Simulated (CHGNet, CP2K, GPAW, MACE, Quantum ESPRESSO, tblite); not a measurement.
# Predicting plane-wave site energies from GPAW dzp, PBE: a vacancy of Ti in random cubic perovskite-type alloy of BaTiO3 and PbTiO3 (40 atoms)

The cell holds 40 atoms: 5 Pb, 8 Ti, 24 O and 3 Ba. Its edges and angles: a = 7.962 Å, b = 7.962 Å, c = 7.962 Å, α = 90.0°, β = 90.0°, γ = 90.0°. It derives from BaTiO3 (cubic perovskite-type), repeated 2×2×2. Cubic perovskite-type BaTiO3, 2 x 2 x 2 conventional cells, 5 of 8 Ba sites given to Pb at random (x = 0.625), lattice by Vegard's rule (cell 3.981, 3.981, 3.981, 90, 90, 90); not relaxed, displaced by a Gaussian of 0.02 Å. Then the atoms were relaxed with MACE MPA-0 medium in the fixed cell.

Calculated with Quantum ESPRESSO 7.5: PBE; plane waves, SSSP efficiency, 60/480 Ry; k-points Γ. The cheaper level is PBE; dzp orbitals, PAW, h 0.18 Å; k-points Γ. Each row is one cell with a vacancy of Ti, relaxed with MACE MPA-0 medium; both levels solve the same cells, and energies are counted from site Ti37 at each level.

| energy from GPAW dzp, PBE (eV) | energy from plane waves (eV) | site |
| --- | --- | --- |
| 0.000 | 0 | Ti37 |
| 0.515 | 0.4890 | Ti32 |
| 0.543 | ? | ? |
| 0.592 | 0.4659 | Ti7 |
| 0.749 | 0.6001 | Ti2 |

Task: Fit a straight line to the rows given and interpolate to the withheld row.

Worked fit:

Take u as the energy from GPAW dzp, PBE and v as that from plane waves.

| u (eV) | v (eV) |
| --- | --- |
| 0 | 0 |
| 0.514806 | 0.489013 |
| 0.591607 | 0.465909 |
| 0.749015 | 0.600119 |

With n = 4: mean u = 0.463857, mean v = 0.388760, Σ(u − ū)² = 0.31539, Σ(u − ū)(v − v̄) = 0.25556. Slope b = 0.25556 / 0.31539 = 0.81030; intercept a = v̄ − b ū = 0.012898.

At the withheld site u = 0.5433, and v = a + b u.

Prediction at 0.543: 0.4531 eV. The run gave 0.3960 eV, so the fit is high by 0.057 eV (14 % of the value).

The slope of 0.81 says that GPAW dzp, PBE stretches the spread of the sites. Taken as it stands, without the line, its value misses the withheld site by 0.15 eV. Among the rows given, the largest miss of the fit is at 0.515, by 0.059 eV (9.8 % of the range of the table).

Limits: Few sites, one cell. The geometries are those of MACE MPA-0 medium, not of DFT.

Measured cost of this study's runs, whether or not they are used above, on shared hosts:

| program | run | level | formula | atoms | k-mesh | basis | hardware | runs | wall time |
| --- | --- | --- | --- | --- | --- | --- | --- | --- | --- |
| Quantum ESPRESSO's pw.x | SCF | PBE | Ba3Ti8Pb5O24 | 40 | 1×1×1 | – | 2 MPI ranks of Arm Neoverse V1 | 1 | 2.9 min |
| Quantum ESPRESSO's pw.x | SCF | PBE | Ba3Ti7Pb5O24 | 39 | 1×1×1 | – | 2 MPI ranks of Arm Neoverse V1 | 5 | 3.5 to 4.2 min each |

[Hosts, paths, dates, database ids (printed as entryN), source tags and the programs' standing remarks are cut or masked in the printed files.]
